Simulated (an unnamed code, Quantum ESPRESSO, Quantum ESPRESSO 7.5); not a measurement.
# Ballistic transmission: C chain with one bond drawn out by 1.0 Å

Aim: the zero-bias transmission with pwcond for this junction: C chain with one bond drawn out by 1.0 Å.

Calculated with Quantum ESPRESSO 7.5; plane-wave DFT, PBE, GBRV ultrasoft pseudopotentials (cross-check by the unnamed code with PAW datasets).

## Step 1: The starting structure

The cell holds 12 atoms: 12 C. Its edges and angles: a = 7.500 Å, b = 7.500 Å, c = 16.360 Å, α = 90.0°, β = 90.0°, γ = 90.0°. Regions: left lead, 6 atoms (6 C); right lead, 6 atoms (6 C). Vacuum lies along a and b. The structure is stacked along c, and the current runs across the ab planes.

## Step 2: SCF with pw.x

One periodic cell holds a stretch of lead, the junction and more lead; the atoms stay as built.

scf.in

```
&control
  prefix = 'scf'
  outdir = './out'
  pseudo_dir = './pseudo'
  calculation = 'scf'
  tprnfor = .true.
/
&system
  ibrav = 0
  nat = 12
  ntyp = 1
  ecutwfc = 34
  ecutrho = 170
  occupations = 'smearing'
  smearing = 'mv'
  degauss = 0.01
/
&electrons
  conv_thr = 1e-07
  mixing_beta = 0.25
  electron_maxstep = 120
  mixing_mode = 'local-TF'
/
ATOMIC_SPECIES
  C   12.0110  c_pbe_v1.2.uspp.F.UPF
CELL_PARAMETERS angstrom
  7.50000000000000 0.00000000000000 0.00000000000000
  0.00000000000000 7.50000000000000 0.00000000000000
  0.00000000000000 0.00000000000000 16.36000000000000
ATOMIC_POSITIONS crystal
  C   0.500000000000 0.500000000000 0.000000000000
  C   0.500000000000 0.500000000000 0.078239608802
  C   0.500000000000 0.500000000000 0.156479217604
  C   0.500000000000 0.500000000000 0.234718826406
  C   0.500000000000 0.500000000000 0.312958435208
  C   0.500000000000 0.500000000000 0.391198044010
  C   0.500000000000 0.500000000000 0.530562347188
  C   0.500000000000 0.500000000000 0.608801955990
  C   0.500000000000 0.500000000000 0.687041564792
  C   0.500000000000 0.500000000000 0.765281173594
  C   0.500000000000 0.500000000000 0.843520782396
  C   0.500000000000 0.500000000000 0.921760391198
K_POINTS automatic
  1 1 3 0 0 0
```

Launch:

```
$ OMP_NUM_THREADS=1 mpirun -n 2 pw.x -nk 1 -in scf.in > scf.out
```

What it wrote:

```text
Program PWSCF v.7.5 starts
[citation notice left out]

     Parallel version (MPI & OpenMP), running on       2 processor cores
     Number of MPI processes:                 2
     Threads/MPI process:                     1

     MPI processes distributed on     1 nodes
[...]
Current dimensions of program PWSCF are:
     Max number of different atomic species (ntypx) = 10
     Max number of k-points (npk) =  40000
     Max angular momentum in pseudopotentials (lmaxx) =  4
     Message from routine setup:
     using ibrav=0 with symmetry is DISCOURAGED, use correct ibrav instead

     R & G space division:  proc/nbgrp/npool/nimage =       2
     Subspace diagonalization in iterative solution of the eigenvalue problem:
     a serial algorithm will be used

     Parallelization info
     --------------------
     sticks:   dense  smooth     PW     G-vecs:    dense   smooth      PW
     Min        1354    1088    276               116160    83142   10750
     Max        1355    1089    277               116173    83149   10757
     Sum        2709    2177    553               232333   166291   21507

     Using Slab Decomposition

     bravais-lattice index     =            0
     lattice parameter (alat)  =      14.1729  a.u.
     unit-cell volume          =    6210.1548 (a.u.)^3
     number of atoms/cell      =           12
     number of atomic types    =            1
     number of electrons       =        48.00
     number of Kohn-Sham states=           29
     kinetic-energy cutoff     =      34.0000  Ry
     charge density cutoff     =     170.0000  Ry
     scf convergence threshold =      1.0E-07
     mixing beta               =       0.2500
     number of iterations used =            8  local-TF  mixing
     Exchange-correlation= SLA  PW   PBE  PBE
                           (   1   4   3   4   0   0   0)

     celldm(1)=  14.172946  celldm(2)=   0.000000  celldm(3)=   0.000000
     celldm(4)=   0.000000  celldm(5)=   0.000000  celldm(6)=   0.000000

     crystal axes: (cart. coord. in units of alat)
               a(1) = (   1.000000   0.000000   0.000000 )
               a(2) = (   0.000000   1.000000   0.000000 )
               a(3) = (   0.000000   0.000000   2.181333 )

     reciprocal axes: (cart. coord. in units 2 pi/alat)
               b(1) = (  1.000000  0.000000  0.000000 )
               b(2) = (  0.000000  1.000000  0.000000 )
               b(3) = (  0.000000  0.000000  0.458435 )

     PseudoPot. # 1 for C  read from file:
     ./pseudo/c_pbe_v1.2.uspp.F.UPF
     Pseudo is Ultrasoft + core correction, Zval =  4.0
     Generated by new atomic code, or converted to UPF format
     Using radial grid of  721 points,  4 beta functions with:
                l(1) =   0
                l(2) =   0
                l(3) =   1
                l(4) =   1
     Q(r) pseudized with  8 coefficients,  rinner =    1.100   1.100   1.100

     atomic species   valence    mass     pseudopotential
     C                 4.00    12.01100     C ( 1.00)

      8 Sym. Ops. (no inversion) found

   Cartesian axes

     site n.     atom                  positions (alat units)
         1        C      tau(   1) = (   0.5000000   0.5000000   0.0000000  )
         2        C      tau(   2) = (   0.5000000   0.5000000   0.1706667  )
         3        C      tau(   3) = (   0.5000000   0.5000000   0.3413333  )
         4        C      tau(   4) = (   0.5000000   0.5000000   0.5120000  )
         5        C      tau(   5) = (   0.5000000   0.5000000   0.6826667  )
         6        C      tau(   6) = (   0.5000000   0.5000000   0.8533333  )
         7        C      tau(   7) = (   0.5000000   0.5000000   1.1573333  )
         8        C      tau(   8) = (   0.5000000   0.5000000   1.3280000  )
         9        C      tau(   9) = (   0.5000000   0.5000000   1.4986667  )
        10        C      tau(  10) = (   0.5000000   0.5000000   1.6693333  )
        11        C      tau(  11) = (   0.5000000   0.5000000   1.8400000  )
        12        C      tau(  12) = (   0.5000000   0.5000000   2.0106667  )

     number of k points=     2  Marzari-Vanderbilt smearing, width (Ry)=  0.0100
                       cart. coord. in units 2pi/alat
        k(    1) = (   0.0000000   0.0000000   0.0000000), wk =   0.6666667
        k(    2) = (   0.0000000   0.0000000   0.1528117), wk =   1.3333333

     Dense  grid:   232333 G-vectors     FFT dimensions: (  60,  60, 135)

     Smooth grid:   166291 G-vectors     FFT dimensions: (  54,  54, 120)

     Estimated max dynamical RAM per process >     231.58 MB

     Estimated total dynamical RAM >     463.16 MB

     Initial potential from superposition of free atoms

     starting charge      47.9995, renormalised to      48.0000

     negative rho (up, down):  9.054E-06 0.000E+00
     Starting wfcs are   48 randomized atomic wfcs

     total cpu time spent up to now is        0.9 secs

     per-process dynamical memory:    92.3 Mb

     Self-consistent Calculation

     iteration #  1     ecut=    34.00 Ry     beta= 0.25
     Davidson diagonalization with overlap
     ethr =  1.00E-02,  avg # of iterations =  2.0

     negative rho (up, down):  1.230E-07 0.000E+00

     total cpu time spent up to now is        2.7 secs

     total energy              =    -137.01416165 Ry
     estimated scf accuracy    <       2.09130702 Ry

     iteration #  2     ecut=    34.00 Ry     beta= 0.25
[...]
total energy              =    -136.44396896 Ry
     estimated scf accuracy    <       1.33704137 Ry

     iteration #  3     ecut=    34.00 Ry     beta= 0.25
[...]
total energy              =    -136.72837329 Ry
     estimated scf accuracy    <       1.61838261 Ry

     iteration #  4     ecut=    34.00 Ry     beta= 0.25
[...]
total energy              =    -136.74921785 Ry
     estimated scf accuracy    <       1.72885655 Ry

     iteration #  5     ecut=    34.00 Ry     beta= 0.25
[...]
total energy              =    -136.51017617 Ry
     estimated scf accuracy    <       2.23958720 Ry

     iteration #  6     ecut=    34.00 Ry     beta= 0.25
[...]
total energy              =    -136.66362359 Ry
     estimated scf accuracy    <       0.43614400 Ry

     iteration #  7     ecut=    34.00 Ry     beta= 0.25
[...]
total energy              =    -136.55703196 Ry
     estimated scf accuracy    <       0.48299054 Ry

     iteration #  8     ecut=    34.00 Ry     beta= 0.25
[...]
total energy              =    -136.53760349 Ry
     estimated scf accuracy    <       0.25029535 Ry

     iteration #  9     ecut=    34.00 Ry     beta= 0.25
[...]
total energy              =    -136.54626992 Ry
     estimated scf accuracy    <       0.10609116 Ry

     iteration # 10     ecut=    34.00 Ry     beta= 0.25
[...]
total energy              =    -136.55033815 Ry
     estimated scf accuracy    <       0.01432174 Ry

     iteration # 11     ecut=    34.00 Ry     beta= 0.25
[...]
total energy              =    -136.52220185 Ry
     estimated scf accuracy    <       0.53545859 Ry

     iteration # 12     ecut=    34.00 Ry     beta= 0.25
[...]
total energy              =    -136.54577970 Ry
     estimated scf accuracy    <       0.02300476 Ry

     iteration # 13     ecut=    34.00 Ry     beta= 0.25
[...]
negative rho (up, down):  1.528E-04 0.000E+00

[...]
total energy              =    -136.54952728 Ry
     estimated scf accuracy    <       0.01025551 Ry

     iteration # 14     ecut=    34.00 Ry     beta= 0.25
[...]
negative rho (up, down):  4.073E-04 0.000E+00

[...]
total energy              =    -136.54883258 Ry
     estimated scf accuracy    <       0.10490409 Ry

[...]
iteration # 22     ecut=    34.00 Ry     beta= 0.25
[...]
negative rho (up, down):  8.620E-04 0.000E+00

[...]
total energy              =    -136.54689000 Ry
     estimated scf accuracy    <       0.00000864 Ry

     iteration # 23     ecut=    34.00 Ry     beta= 0.25
[...]
negative rho (up, down):  6.931E-04 0.000E+00

[...]
total energy              =    -136.54689157 Ry
     estimated scf accuracy    <       0.00002454 Ry

     iteration # 24     ecut=    34.00 Ry     beta= 0.25
[...]
negative rho (up, down):  5.405E-04 0.000E+00

[...]
total energy              =    -136.54688857 Ry
     estimated scf accuracy    <       0.00002438 Ry

     iteration # 25     ecut=    34.00 Ry     beta= 0.25
[...]
negative rho (up, down):  6.249E-04 0.000E+00

[...]
total energy              =    -136.54689027 Ry
     estimated scf accuracy    <       0.00000096 Ry

     iteration # 26     ecut=    34.00 Ry     beta= 0.25
[...]
negative rho (up, down):  9.185E-04 0.000E+00

[...]
total energy              =    -136.54689067 Ry
     estimated scf accuracy    <       0.00000089 Ry

     iteration # 27     ecut=    34.00 Ry     beta= 0.25
[...]
negative rho (up, down):  9.586E-04 0.000E+00

[...]
total energy              =    -136.54689064 Ry
     estimated scf accuracy    <       0.00000012 Ry

     iteration # 28     ecut=    34.00 Ry     beta= 0.25
[...]
negative rho (up, down):  9.263E-04 0.000E+00

[...]
total energy              =    -136.54689070 Ry
     estimated scf accuracy    <       0.00000017 Ry

     iteration # 29     ecut=    34.00 Ry     beta= 0.25
[...]
negative rho (up, down):  9.113E-04 0.000E+00

[...]
End of self-consistent calculation

          k = 0.0000 0.0000 0.0000 ( 20769 PWs)   bands (ev):

   -20.2429 -19.9544 -19.5308 -18.9271 -18.2367 -17.2732 -16.5924 -15.5762
   -14.7508 -13.8754 -13.3571  -9.3070  -9.2586  -9.2586  -8.7980  -8.7980
    -8.1505  -8.1505  -7.1230  -7.1230  -6.1255  -6.1255  -4.4860  -4.4860
    -4.4233  -3.3062  -3.3062  -0.9686  -0.9686

          k = 0.0000 0.0000 0.1528 ( 20818 PWs)   bands (ev):

   -20.2418 -19.9593 -19.5190 -18.9486 -18.2034 -17.3312 -16.5169 -15.6499
   -14.6866 -13.9179 -13.3422  -9.3071  -9.2546  -9.2546  -8.8166  -8.8166
    -8.1039  -8.1039  -7.2179  -7.2179  -5.9677  -5.9677  -4.7334  -4.7334
    -4.4233  -2.9907  -2.9907  -1.3683  -1.3683

     the Fermi energy is    -4.4575 ev

!    total energy              =    -136.54689076 Ry
     estimated scf accuracy    <       0.00000002 Ry
     smearing contrib. (-TS)   =      -0.00266008 Ry
     internal energy E=F+TS    =    -136.54423068 Ry

     The total energy is F=E-TS. E is the sum of the following terms:
     one-electron contribution =    -296.08695445 Ry
     hartree contribution      =     153.47662185 Ry
     xc contribution           =     -41.95095063 Ry
     ewald contribution        =      48.01705255 Ry

     convergence has been achieved in  29 iterations

     negative rho (up, down):  9.113E-04 0.000E+00

     Forces acting on atoms (cartesian axes, Ry/au):

     atom    1 type  1   force =     0.00000000    0.00000000    0.08871617
     atom    2 type  1   force =     0.00000000    0.00000000   -0.09618496
     atom    3 type  1   force =     0.00000000    0.00000000    0.11488196
     atom    4 type  1   force =     0.00000000    0.00000000   -0.15551747
     atom    5 type  1   force =     0.00000000    0.00000000    0.18925749
     atom    6 type  1   force =     0.00000000    0.00000000    0.02630927
     atom    7 type  1   force =     0.00000000    0.00000000   -0.02623161
     atom    8 type  1   force =     0.00000000    0.00000000   -0.18944563
     atom    9 type  1   force =     0.00000000    0.00000000    0.15571623
     atom   10 type  1   force =     0.00000000    0.00000000   -0.11503788
     atom   11 type  1   force =     0.00000000    0.00000000    0.09629083
     atom   12 type  1   force =     0.00000000    0.00000000   -0.08875439

     Total force =     0.426878     Total SCF correction =     0.000213

[...]
=------------------------------------------------------------------------------=
   JOB DONE.
=------------------------------------------------------------------------------=
```

Elapsed: 43 s, on 2 MPI ranks of Arm Neoverse V2, shared host; peak memory 0.36 GiB.

Numbers from this step:

| Quantity | Value |
| --- | --- |
| free energy | -1857.8151 eV |
| Fermi energy | -4.457 eV |

The program's own clock; routines nest. Time by routine:

```
  routine  wall time (s)  calls
    PWSCF          42.84      1
electrons           41.5      1
  c_bands          20.28     29
  cegterg          19.77     58
    h_psi          16.27    146
     fftw          15.73   9012
 vloc_psi          13.67    146
  mix_rho          10.53     29
     ffts           6.45   2643
 sum_band           6.26     29
 v_of_rho           2.19     30
     newd           2.18     30
   calbec           1.93    212
    s_psi           1.28    146
```

The run needed 29 iterations to bring the estimated error under 1e-07 Ry; the largest force on any atom, held or free, is 4.87 eV/Å.

(Continued in part 2 of 4.)

[Logs are printed without paths, hosts, clocks, repeated set-up lines and the standing remarks that a program may print on its own settings, such as how far it seeks lower states.]

[Hosts, paths, dates, database ids (printed as entryN), source tags and the programs' standing remarks are cut or masked in the printed files.]

[Maps of the electrostatic potential energy from the unnamed code leave out the sawtooth potential of an applied field or a dipole correction, so their vacuum need not be flat; planar profiles and work functions include it.]
